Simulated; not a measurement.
**Random rock-salt alloy of NbC and TiC (64 atoms) in motion**

Wanted: a short trajectory of random rock-salt alloy of NbC and TiC (64 atoms) with its pair distributions.

Program: an electronic-structure code. Level of theory: Kohn-Sham DFT, PBE, PAW (set soft_2), plane waves. Results are calculated unless marked as measured.

### 1. Starting point

The cell holds 64 atoms: 28 Ti, 32 C and 4 Nb. Its edges and angles: a = 8.692 Å, b = 8.692 Å, c = 8.692 Å, α = 90.0°, β = 90.0°, γ = 90.0°. It derives from NbC (rock-salt) and TiC, repeated 2×2×2. Rock-salt NbC, 2 x 2 x 2 conventional cells, 28 of 32 Nb sites given to Ti at random (x = 0.875), lattice by Vegard's rule (a = 4.346 Å); not relaxed, displaced by a Gaussian of 0.02 Å.

What the set-up can't give: The host structure and its lattice constant were typed by rule, without a check against the phase diagram.

### 2. Dynamics started at 600 K

A Langevin thermostat couples each atom to a heat bath, at the price of damped dynamics. The time step is 1.0 fs.

Contents of input.yaml:

```yaml
crystal:
  lattice:
    - [8.6916, 0.0, 0.0]
    - [0.0, 8.6916, 0.0]
    - [0.0, 0.0, 8.6916]
  atoms:
    - { symbol: Ti, position: [0.00202, 0.99923, 0.00137] }
    - { symbol: C, position: [0.25234, 0.00288, 0.99898] }
    - { symbol: Ti, position: [0.99947, 0.25154, 0.25092] }
    - { symbol: C, position: [0.25251, 0.25117, 0.25306] }
    - { symbol: Ti, position: [0.24841, 0.00367, 0.24895] }
    - { symbol: C, position: [0.00271, 0.00281, 0.24671] }
    - { symbol: Ti, position: [0.24726, 0.25417, 0.998] }
    - { symbol: C, position: [0.0002, 0.25353, 0.99861] }
    - { symbol: Ti, position: [0.99905, 0.99993, 0.49985] }
    - { symbol: C, position: [0.25247, 0.00221, 0.49768] }
    - { symbol: Ti, position: [0.99943, 0.25386, 0.75144] }
    - { symbol: C, position: [0.25125, 0.25207, 0.75192] }
    - { symbol: Ti, position: [0.25192, 0.99704, 0.75045] }
    - { symbol: C, position: [0.99954, 0.00451, 0.74919] }
    - { symbol: Nb, position: [0.25134, 0.25078, 0.49703] }
    - { symbol: C, position: [0.99952, 0.24393, 0.49992] }
    - { symbol: Ti, position: [0.00314, 0.50025, 0.99628] }
    - { symbol: C, position: [0.25135, 0.49899, 0.99661] }
    - { symbol: Nb, position: [0.99515, 0.75295, 0.24903] }
    - { symbol: C, position: [0.24917, 0.7492, 0.25145] }
    - { symbol: Ti, position: [0.25232, 0.50184, 0.24899] }
    - { symbol: C, position: [0.0019, 0.50393, 0.25171] }
    - { symbol: Ti, position: [0.2509, 0.75174, 0.9992] }
    - { symbol: C, position: [0.00204, 0.74945, 0.99927] }
    - { symbol: Ti, position: [0.00423, 0.49869, 0.50005] }
    - { symbol: C, position: [0.24563, 0.49907, 0.49898] }
    - { symbol: Ti, position: [0.004, 0.75322, 0.74726] }
    - { symbol: C, position: [0.2486, 0.75022, 0.74827] }
    - { symbol: Ti, position: [0.24828, 0.5005, 0.74827] }
    - { symbol: C, position: [0.0047, 0.50146, 0.74435] }
    - { symbol: Ti, position: [0.25009, 0.75054, 0.50083] }
    - { symbol: C, position: [0.99628, 0.75158, 0.50041] }
    - { symbol: Ti, position: [0.50323, 0.99715, 0.9997] }
    - { symbol: C, position: [0.75082, 0.99699, 0.99739] }
    - { symbol: Ti, position: [0.50093, 0.24531, 0.24959] }
    - { symbol: C, position: [0.74706, 0.2481, 0.25008] }
    - { symbol: Ti, position: [0.74709, 0.00108, 0.24905] }
    - { symbol: C, position: [0.49748, 0.00299, 0.24778] }
    - { symbol: Nb, position: [0.7516, 0.24956, 0.99907] }
    - { symbol: C, position: [0.49922, 0.24506, 0.00162] }
    - { symbol: Ti, position: [0.49969, 0.00139, 0.49718] }
    - { symbol: C, position: [0.7489, 0.00274, 0.50029] }
    - { symbol: Nb, position: [0.49854, 0.25025, 0.74977] }
    - { symbol: C, position: [0.74444, 0.25148, 0.75068] }
    - { symbol: Ti, position: [0.75163, 0.00071, 0.74793] }
    - { symbol: C, position: [0.50093, 0.99725, 0.75156] }
    - { symbol: Ti, position: [0.74942, 0.24695, 0.50074] }
    - { symbol: C, position: [0.49981, 0.2529, 0.49829] }
    - { symbol: Ti, position: [0.50261, 0.50027, 0.00282] }
    - { symbol: C, position: [0.74794, 0.5017, 0.00038] }
    - { symbol: Ti, position: [0.50015, 0.74805, 0.25021] }
    - { symbol: C, position: [0.7504, 0.75167, 0.253] }
    - { symbol: Ti, position: [0.75197, 0.49918, 0.25098] }
    - { symbol: C, position: [0.50399, 0.4954, 0.24798] }
    - { symbol: Ti, position: [0.75158, 0.749, 0.00255] }
    - { symbol: C, position: [0.49742, 0.74634, 0.00224] }
    - { symbol: Ti, position: [0.4988, 0.50006, 0.49943] }
    - { symbol: C, position: [0.74933, 0.50039, 0.50427] }
    - { symbol: Ti, position: [0.49665, 0.74875, 0.75089] }
    - { symbol: C, position: [0.75351, 0.74982, 0.75158] }
    - { symbol: Ti, position: [0.75099, 0.49882, 0.75095] }
    - { symbol: C, position: [0.50069, 0.50039, 0.74898] }
    - { symbol: Ti, position: [0.74997, 0.75807, 0.49974] }
    - { symbol: C, position: [0.50023, 0.74923, 0.50386] }
kpoints:
  mp_grid: { grid: [1, 1, 1] }
hamiltonian:
  xc: pbe
scf:
  occupations: { method: fermi_dirac, width: 0.025 }
output:
  forces: true
  stress: true
md:
  timestep: 1.0
  n_steps: 62
  ensemble: nvt_langevin
  temperature: 600
  initial_velocities: maxwell_boltzmann
  seed: 5687
```

Run with:

```
dft run input.yaml --threads 8 --pin off --max-ram 15872MiB --backend cpu --events-out ev --progress --plain --runs-dir out
```

Numbers of over 12 decimals in the logs are rounded to 6 here.

Output:

```text
Warning: md: disabling space-group detection — thermal motion breaks the input geometry's symmetry, so no spatial operation reduces the k-mesh or symmetrises the density; time reversal is kept, so that k and −k are solved as one point where they differ and the mesh holds both, and exact exchange and, on two spinor components, a DFT+U term hold to it where the run has them: [...]
Warning: output.stress: scf.convergence.dr2_threshold = 6.4e-8 eV (the default of an md: trajectory) is looser than the 6.4e-9 eV advised for a printed stress (1e-10 eV for each atom of the cell: 64). What an SCF threshold leaves in a stress goes as its square root, and in the free energy as the threshold itself, and one threshold admits the most on a small cell: [...]
Engine: dft, aarch64-unknown-linux-gnu
Pseudopotentials: kind: paw
Pseudopotential: Ti, paw, valence charge 12, recommended cutoff 420 eV (normal), Ti.paw
Pseudopotential: C, paw, valence charge 4, recommended cutoff 420 eV (normal), C.paw
Pseudopotential: Nb, paw, valence charge 13, recommended cutoff 420 eV (normal), Nb.paw
[... 5 lines on functional and potentials left out ...]
Crystal: 64 atoms, lattice volume = 656.597 Å³
Basis set: ecut = 420 eV, 12893 PW (Γ), exchange–correlation on 120×120×120 points (8 copies of the dense FFT grid, shifted against one another)
Bands: 322, of which v1, the nominal top of the filled ones, is band 258 counted from 1 (257 counted from 0)
Symmetry: 1 space group operations
k-points: 1
[... 7 lines on functional and potentials left out ...]
Initial density: superposition of atomic densities (neutral atoms: chi_scale 0, normalization atom), corrected by the library's trained network
Initial wavefunctions: pseudopotential atomic-orbital guess
Functional: x = pbe(κ = 0.804, μ = 0.219515), c = pbe(β = 0.066725)
SCF iter   1: F=—  HF=-96274.204387 eV  |F-HF|=—  |Δ(HF+E_count)|=         —  Δρ=1.81e-2  dr2=2.20e0  ethr=1.77e-3  ⟨swp⟩=4.0  Hψ=1162  notcnv=0  defer=7
preconditioner: auto → Resta (q_TF=auto, 2.621 Å⁻¹)  ε∞=12.6  [insulator: Δε(μ)=0.092 eV  Ē_g=6.847 eV  σ=0.025 eV  W_gap=0.61  n_scr=202 (ndim 8)  ℏωp=23.4 eV  f_vac=0.000  D(μ)=63.87/eV (n_scr^D=798)  ε∞_Penn≈12.6]
SCF iter   2: F=—  HF=-96273.874697 eV  |F-HF|=—  |Δ(HF+E_count)|=   3.30e-1  Δρ=7.53e-3  dr2=2.32e-1  ethr=4.26e-4  ⟨swp⟩=2.0  Hψ=504  notcnv=0  defer=52
preconditioner: auto → Kerker (q_TF=auto, 2.621 Å⁻¹)  [metal: Δε(μ)=0.054 eV  Ē_g=6.915 eV  σ=0.025 eV  W_gap=0.47  n_scr=202 (ndim 8)  ℏωp=23.4 eV  f_vac=0.000  D(μ)=78.54/eV (n_scr^D=1140)]
SCF iter   3: F=—  HF=-96273.853906 eV  |F-HF|=—  |Δ(HF+E_count)|=   2.08e-2  Δρ=2.70e-3  dr2=2.62e-2  ethr=4.51e-5  ⟨swp⟩=2.0  Hψ=368  notcnv=0  defer=52
SCF iter   4: F=—  HF=-96273.853802 eV  |F-HF|=—  |Δ(HF+E_count)|=   1.04e-4  Δρ=6.53e-4  dr2=2.10e-3  ethr=5.09e-6  ⟨swp⟩=2.0  Hψ=343  notcnv=0  defer=52
SCF iter   5: F=—  HF=-96273.853773 eV  |F-HF|=—  |Δ(HF+E_count)|=   2.88e-5  Δρ=1.55e-4  dr2=1.61e-4  ethr=4.06e-7  ⟨swp⟩=2.0  Hψ=350  notcnv=0  defer=52
SCF iter   6: F=—  HF=-96273.853809 eV  |F-HF|=—  |Δ(HF+E_count)|=   3.56e-5  Δρ=3.97e-5  dr2=1.24e-5  ethr=3.13e-8  ⟨swp⟩=2.0  Hψ=401  notcnv=0  defer=52
SCF iter   7: F=—  HF=-96273.851927 eV  |F-HF|=—  |Δ(HF+E_count)|=   1.88e-3  Δρ=1.47e-5  dr2=1.77e-6  ethr=2.40e-9  ⟨swp⟩=2.0  Hψ=532  notcnv=0  defer=52
SCF iter   8: F=—  HF=-96273.851927 eV  |F-HF|=—  |Δ(HF+E_count)|=   1.14e-7  Δρ=3.28e-6  dr2=8.83e-8  ethr=3.42e-10  ⟨swp⟩=2.0  Hψ=369  notcnv=0  defer=52
SCF iter   9: F=-96273.851927 eV  HF=-96273.851927 eV  |F-HF|=6.37e-9  |Δ(HF+E_count)|=   1.22e-8  Δρ=9.54e-7  dr2=1.02e-8  ethr=1.24e-11  ⟨swp⟩=3.0  Hψ=845  notcnv=0
SCF 1 converged in 9 iterations: F = -96273.851927 eV  dr2 = 1.02e-8
  greatest PAW one-centre occupation: 0.999 electrons in one spin orbital (limit 2), on the Ti atom at site 26 (counted from 0), in its partial waves of l = 0
md step     0: t =     0.00 fs  T =   590.6 K  F+E_penalty+E_count = -96273.85192707 eV  E_kin = 4.886028 eV  P_inst = 1.4825 GPa  (9 SCF iters)
[...]
md step     1: t =     1.00 fs  T =   600.0 K  F+E_penalty+E_count = -96273.82011183 eV  E_kin = 4.963613 eV  P_inst = 1.5250 GPa  (7 SCF iters)
[...]
md step     2: t =     2.00 fs  T =   599.9 K  F+E_penalty+E_count = -96273.74246638 eV  E_kin = 4.962428 eV  P_inst = 1.5940 GPa  (7 SCF iters)
md step     3: t =     3.00 fs  T =   605.0 K  F+E_penalty+E_count = -96273.61953961 eV  E_kin = 5.004630 eV  P_inst = 1.7122 GPa  (7 SCF iters)
md step     4: t =     4.00 fs  T =   590.2 K  F+E_penalty+E_count = -96273.45416400 eV  E_kin = 4.882334 eV  P_inst = 1.8475 GPa  (7 SCF iters)
md step     5: t =     5.00 fs  T =   558.4 K  F+E_penalty+E_count = -96273.25935452 eV  E_kin = 4.619727 eV  P_inst = 1.9950 GPa  (6 SCF iters)
md step     6: t =     6.00 fs  T =   507.8 K  F+E_penalty+E_count = -96273.04577754 eV  E_kin = 4.200570 eV  P_inst = 2.1388 GPa  (6 SCF iters)
md step     7: t =     7.00 fs  T =   480.1 K  F+E_penalty+E_count = -96272.82432900 eV  E_kin = 3.971597 eV  P_inst = 2.3252 GPa  (6 SCF iters)
md step     8: t =     8.00 fs  T =   448.0 K  F+E_penalty+E_count = -96272.60205830 eV  E_kin = 3.706000 eV  P_inst = 2.5098 GPa  (5 SCF iters)
md step     9: t =     9.00 fs  T =   416.7 K  F+E_penalty+E_count = -96272.38337871 eV  E_kin = 3.446803 eV  P_inst = 2.6920 GPa  (6 SCF iters)
md step    10: t =    10.00 fs  T =   411.9 K  F+E_penalty+E_count = -96272.16829976 eV  E_kin = 3.407132 eV  P_inst = 2.9077 GPa  (7 SCF iters)
md step    11: t =    11.00 fs  T =   377.4 K  F+E_penalty+E_count = -96271.96072349 eV  E_kin = 3.122300 eV  P_inst = 3.0789 GPa  (5 SCF iters)
md step    12: t =    12.00 fs  T =   342.2 K  F+E_penalty+E_count = -96271.76938220 eV  E_kin = 2.830851 eV  P_inst = 3.2343 GPa  (5 SCF iters)
md step    13: t =    13.00 fs  T =   324.3 K  F+E_penalty+E_count = -96271.59203176 eV  E_kin = 2.682418 eV  P_inst = 3.4009 GPa  (5 SCF iters)
md step    14: t =    14.00 fs  T =   304.7 K  F+E_penalty+E_count = -96271.42850520 eV  E_kin = 2.520936 eV  P_inst = 3.5531 GPa  (5 SCF iters)
md step    15: t =    15.00 fs  T =   282.7 K  F+E_penalty+E_count = -96271.28215946 eV  E_kin = 2.338676 eV  P_inst = 3.6852 GPa  (5 SCF iters)
md step    16: t =    16.00 fs  T =   278.9 K  F+E_penalty+E_count = -96271.15846565 eV  E_kin = 2.307650 eV  P_inst = 3.8187 GPa  (5 SCF iters)
md step    17: t =    17.00 fs  T =   277.8 K  F+E_penalty+E_count = -96271.06266528 eV  E_kin = 2.297807 eV  P_inst = 3.9243 GPa  (5 SCF iters)
md step    18: t =    18.00 fs  T =   274.7 K  F+E_penalty+E_count = -96270.99366485 eV  E_kin = 2.272574 eV  P_inst = 3.9973 GPa  (5 SCF iters)
md step    19: t =    19.00 fs  T =   276.6 K  F+E_penalty+E_count = -96270.94577911 eV  E_kin = 2.287943 eV  P_inst = 4.0552 GPa  (5 SCF iters)
md step    20: t =    20.00 fs  T =   270.5 K  F+E_penalty+E_count = -96270.91887865 eV  E_kin = 2.238059 eV  P_inst = 4.0838 GPa  (7 SCF iters)
md step    21: t =    21.00 fs  T =   276.2 K  F+E_penalty+E_count = -96270.91623046 eV  E_kin = 2.284898 eV  P_inst = 4.1026 GPa  (6 SCF iters)
md step    22: t =    22.00 fs  T =   280.9 K  F+E_penalty+E_count = -96270.93241761 eV  E_kin = 2.323455 eV  P_inst = 4.0948 GPa  (5 SCF iters)
md step    23: t =    23.00 fs  T =   285.1 K  F+E_penalty+E_count = -96270.95832954 eV  E_kin = 2.358635 eV  P_inst = 4.0666 GPa  (5 SCF iters)
[...]
md step    55: t =    55.00 fs  T =   533.0 K  F+E_penalty+E_count = -96271.97689781 eV  E_kin = 4.409695 eV  P_inst = 4.0631 GPa  (6 SCF iters)
md step    56: t =    56.00 fs  T =   536.1 K  F+E_penalty+E_count = -96271.99177354 eV  E_kin = 4.435115 eV  P_inst = 4.0719 GPa  (5 SCF iters)
md step    57: t =    57.00 fs  T =   550.2 K  F+E_penalty+E_count = -96271.98165795 eV  E_kin = 4.551218 eV  P_inst = 4.1065 GPa  (5 SCF iters)
md step    58: t =    58.00 fs  T =   549.7 K  F+E_penalty+E_count = -96271.94660408 eV  E_kin = 4.547868 eV  P_inst = 4.1300 GPa  (5 SCF iters)
md step    59: t =    59.00 fs  T =   533.9 K  F+E_penalty+E_count = -96271.88962051 eV  E_kin = 4.416963 eV  P_inst = 4.1396 GPa  (5 SCF iters)
md step    60: t =    60.00 fs  T =   521.2 K  F+E_penalty+E_count = -96271.82605636 eV  E_kin = 4.311918 eV  P_inst = 4.1485 GPa  (7 SCF iters)
md step    61: t =    61.00 fs  T =   505.5 K  F+E_penalty+E_count = -96271.75591619 eV  E_kin = 4.181950 eV  P_inst = 4.1460 GPa  (5 SCF iters)
[...]
md step    62: t =    62.00 fs  T =   481.8 K  F+E_penalty+E_count = -96271.67376038 eV  E_kin = 3.985511 eV  P_inst = 4.1330 GPa  (7 SCF iters)
SCF converged after 7 iterations
Free energy (F): -96271.673760 eV
Harris-Foulkes:  -96271.673760 eV  (|F-HF|=8.85e-9)
Internal energy: -96271.593314 eV  (E = F + TS)
E sigma→0 (E₀):  -96271.633537 eV
Entropy (-TS):   -0.080446 eV (-1.257 meV/atom)
Fermi energy:    14.975729 eV
--- Per-component energies (eV) ---
  E_band       = -3220.433166
  E_kinetic    = 12098.367624
  E_local      = -24621.164417  (includes V_loc(G=0)·N_el)
  E_nonlocal   = 1475.461146
  E_hartree    = 9721.678285
  E_xc         = -5030.273112
  E_vxc        = -6256.054818  (∫ρ·V_xc dr)
  E_paw        = -44754.329071  (= ΣΔE_a)
  E_vpaw       = -5360.395967  (= ΣTr[D̂ρ^β])
  E_aug_tail   = 0.003844  (compensation charges beyond the density's cutoff)
  E_ewald      = -45161.337613
  E_smearing   = -0.080446  (= −TS)
  E_closure    = 0.000000  (closes the sum)
  Σ components = -96271.673760   (vs F -96271.673760, Δ=0.00e0)
--- Forces (eV/Å), atoms counted from 1 ---
  atom   1  Ti    -0.06145737    -1.26346143    -0.24267805
  atom   2  C      0.85513051    -0.66345230     0.60029329
  atom   3  Ti     0.26984004    -0.73375881     0.29174290
  atom   4  C      0.59748662    -0.43888769    -1.17231949
  atom   5  Ti     0.42064844    -0.50477876     0.32347567
  atom   6  C     -1.18673701     0.12146807    -0.88795649
  atom   7  Ti     0.20267310     0.94437928     0.17026329
  atom   8  C     -0.71243297     0.97330012    -0.71955094
  atom   9  Ti     0.12170719     0.48657085    -0.35580395
  atom  10  C      0.13314119     1.04810370     0.15154307
  atom  11  Ti     0.11417849     0.02428561    -0.81708249
  atom  12  C     -0.95377648     0.18811294     0.54530506
  atom  13  Ti    -0.75053800    -0.37838527    -0.12745974
  atom  14  C      1.10732256    -1.47490534     0.16173067
[...]
atom  63  Ti    -0.71085130     1.49666671     0.43000135
  atom  64  C      0.44187154     0.08835203     0.22572396
  max |Σ_I F_I| component: 1.35e-5 eV/Å
--- Stress (GPa, compression-positive) ---
        4.041479       1.076854       1.256432
        1.076854       2.663344      -1.227206
        1.256432      -1.227206       3.749091
  P = ⅓ Tr σ = 3.4846 GPa (34.846 kbar)
--- MD trajectory: 62 steps, t = 0.0 → 62.0 fs ---
  final state: T = 481.8 K   F+E_penalty+E_count = -96271.67376038 eV   E_kin = 3.985511 eV
```

Wall time 2.4 min (8 threads of Arm Neoverse V2, shared host); peak memory 1.1 GiB.

In the SCF lines HF is the Harris–Foulkes energy and dr2 the Hartree energy of the density residual, in eV; the loop may stop once dr2 is under the threshold and the program's other checks hold. Hψ counts applications of the Hamiltonian.

The program notes that the SCF threshold is loose for the stress and it switched symmetry off.

The trajectory, sampled:

```tsv
time (fs)	T (K)	potential (meV/atom)
0.0	591	0.0
4.0	590	6.2
8.0	448	19.5
12.0	342	32.5
17.0	278	43.6
21.0	276	45.9
25.0	309	44.0
29.0	327	42.3
33.0	339	42.1
37.0	347	43.8
41.0	341	45.3
45.0	377	43.1
50.0	438	36.0
54.0	529	30.0
58.0	550	29.8
62.0	482	34.0
```

Mean square displacement from the first frame to the last: Ti 0.011 Å², C 0.012 Å², Nb 0.0100 Å².

The mean square displacement by time lag:

```tsv
time lag (fs)	C (Å²)	Nb (Å²)	Ti (Å²)
1.0	7.5e-5	8.2e-6	2.4e-5
2.0	3.0e-4	3.2e-5	9.3e-5
3.0	6.6e-4	7.1e-5	2.1e-4
4.0	0.00115	1.2e-4	3.6e-4
7.0	0.00332	3.5e-4	0.00105
8.0	0.00423	4.5e-4	0.00135
9.0	0.00521	5.5e-4	0.00167
11.0	0.00735	7.9e-4	0.00238
12.0	0.00849	9.2e-4	0.00276
13.0	0.00964	0.00105	0.00317
14.0	0.0108	0.00120	0.00358
17.0	0.0143	0.00168	0.00487
18.0	0.0154	0.00185	0.00531
19.0	0.0165	0.00204	0.00575
21.0	0.0185	0.00241	0.00662
22.0	0.0195	0.00261	0.00704
23.0	0.0203	0.00281	0.00746
24.0	0.0212	0.00301	0.00786
27.0	0.0233	0.00364	0.00899
28.0	0.0238	0.00386	0.00934
29.0	0.0243	0.00408	0.00967
31.0	0.0250	0.00452	0.0103
```

Over the second half of 62 fs the temperature averages 419 K, rising from about 343 to 526 K (means over the first and last quarter of that half). From first frame to last C has the largest mean square displacement, 0.012 Å² at the end; the farthest move is 0.24 Å. The mean temperature of 419 K lies well off the 600 K of the input, so the thermostat hasn't yet brought the run to equilibrium. The run spans 0.06 ps, too short for its means to be equilibrium values.

### 3. Structure statistics late in the run

The g(r) is a mean over the second half; what follows it is taken at the last frame.

Density 5.30 g/cm³, 10.26 Å³ an atom.

Mean of 17 frames. g(r), total and by pair (bins of 0.2 Å):

```tsv
r (Å)	total	C-C	C-Ti	C-Nb	Ti-Ti	Ti-Nb	Nb-Nb
1.90	0.08	0.00	0.18	0.00	0.00	0.00	0.00
2.10	3.36	0.00	6.83	5.96	0.00	0.00	0.00
2.30	1.74	0.00	3.37	4.25	0.00	0.00	0.00
2.50	0.02	0.00	0.04	0.00	0.00	0.00	0.00
2.70	0.00	0.00	0.00	0.00	0.00	0.00	0.00
2.90	0.99	2.02	0.00	0.00	2.04	1.70	0.00
3.10	3.92	7.74	0.00	0.00	7.86	8.43	6.60
3.30	0.28	0.61	0.00	0.00	0.44	0.68	0.00
3.50	0.10	0.00	0.18	0.28	0.00	0.00	0.00
3.70	1.47	0.00	2.96	2.71	0.00	0.00	0.00
3.90	0.74	0.00	1.46	1.61	0.00	0.00	0.00
4.10	0.04	0.03	0.02	0.00	0.10	0.14	0.00
4.30	0.99	2.07	0.00	0.00	1.89	2.02	0.00
4.50	0.28	0.50	0.01	0.00	0.56	0.81	0.00
4.70	1.08	0.00	2.12	2.44	0.00	0.00	0.00
4.90	2.85	0.00	5.74	5.46	0.00	0.00	0.00
5.10	0.50	0.51	0.42	0.41	0.69	0.54	0.57
5.30	2.52	5.19	0.00	0.00	4.80	5.34	4.11
5.50	0.64	1.22	0.00	0.00	1.36	1.37	0.00
5.70	0.00	0.00	0.00	0.00	0.02	0.00	0.00
5.90	0.04	0.07	0.00	0.00	0.10	0.04	0.81
6.10	0.91	1.83	0.00	0.00	1.79	1.90	1.05
6.30	0.61	0.70	0.53	0.43	0.71	0.54	1.61
6.50	2.15	0.00	4.27	4.49	0.00	0.00	0.00
6.70	0.89	0.81	0.96	0.85	0.83	0.96	0.76
6.90	1.56	3.13	0.03	0.04	3.04	3.14	2.04
7.10	0.98	0.20	1.76	1.64	0.24	0.26	0.00
7.30	1.03	0.10	1.95	2.09	0.13	0.04	0.07
```

Bonds by pair of elements; cutoffs follow the first minimum of g(r), held within bounds set by covalent radii, and pairs that aren't listed don't count as bonded:

```tsv
pair A-B	cutoff (Å)	bonds	mean length (Å)	spread (Å)	shortest (Å)	B about A	A about B
C-Ti	2.76	168	2.17	0.086	1.92	5.25	6
C-Nb	2.81	24	2.19	0.073	2.05	0.75	6
```

How many atoms have how many bonded neighbours:

```tsv
element	mean	6
C	6	32
Nb	6	4
Ti	6	28
```

Bond angles, per cent of each kind in bins of 5°:

```tsv
angle (°)	C-Ti-C	Ti-C-Ti	Nb-C-Ti	C-Nb-C
80–85	3.6	3.9	4.5	6.7
85–90	37.1	38.7	37.5	33.3
90–95	34.3	31.0	33.0	35.0
95–100	5.0	6.6	3.6	5.0
100–105	0.0	0.0	0.0	0.0
105–110	0.0	0.0	0.0	0.0
110–115	0.0	0.0	0.0	0.0
115–120	0.0	0.0	0.0	0.0
120–125	0.0	0.0	0.0	0.0
125–130	0.0	0.0	0.0	0.0
130–135	0.0	0.0	0.0	0.0
135–140	0.0	0.0	0.0	0.0
140–145	0.0	0.0	0.0	0.0
145–150	0.0	0.0	0.0	0.0
150–155	0.0	0.0	0.0	0.0
155–160	0.0	0.0	0.0	0.0
160–165	0.0	0.3	0.0	0.0
165–170	1.2	1.1	0.9	0.0
170–175	8.1	7.1	11.6	11.7
175–180	10.7	11.3	8.9	8.3
```

Bond angles (no mean is given where the spread exceeds 20°):

```tsv
angle	count	mean (°)	spread (°)
C-Ti-C	420	-	-
Ti-C-Ti	364	-	-
Nb-C-Ti	112	-	-
C-Nb-C	60	-	-
Nb-C-Nb	4	92.4	1.9
```

First main peaks of g(r), for some of the pairs, lie near 3.07 Å (C-C), 2.17 Å (C-Ti), 2.18 Å (C-Nb), 3.07 Å (Ti-Ti) and 3.08 Å (Ti-Nb). By these cutoffs all C atoms have 6, all Nb atoms have 6 and all Ti atoms have 6 bonded neighbours.

(Part 1 of 2 ends here.)

[Logs are printed without paths, hosts, clocks, repeated set-up lines and the standing remarks that a program may print on its own settings, such as how far it seeks lower states.]

[Hosts, paths, dates, database ids (printed as entryN), source tags and the programs' standing remarks are cut or masked in the printed files.]
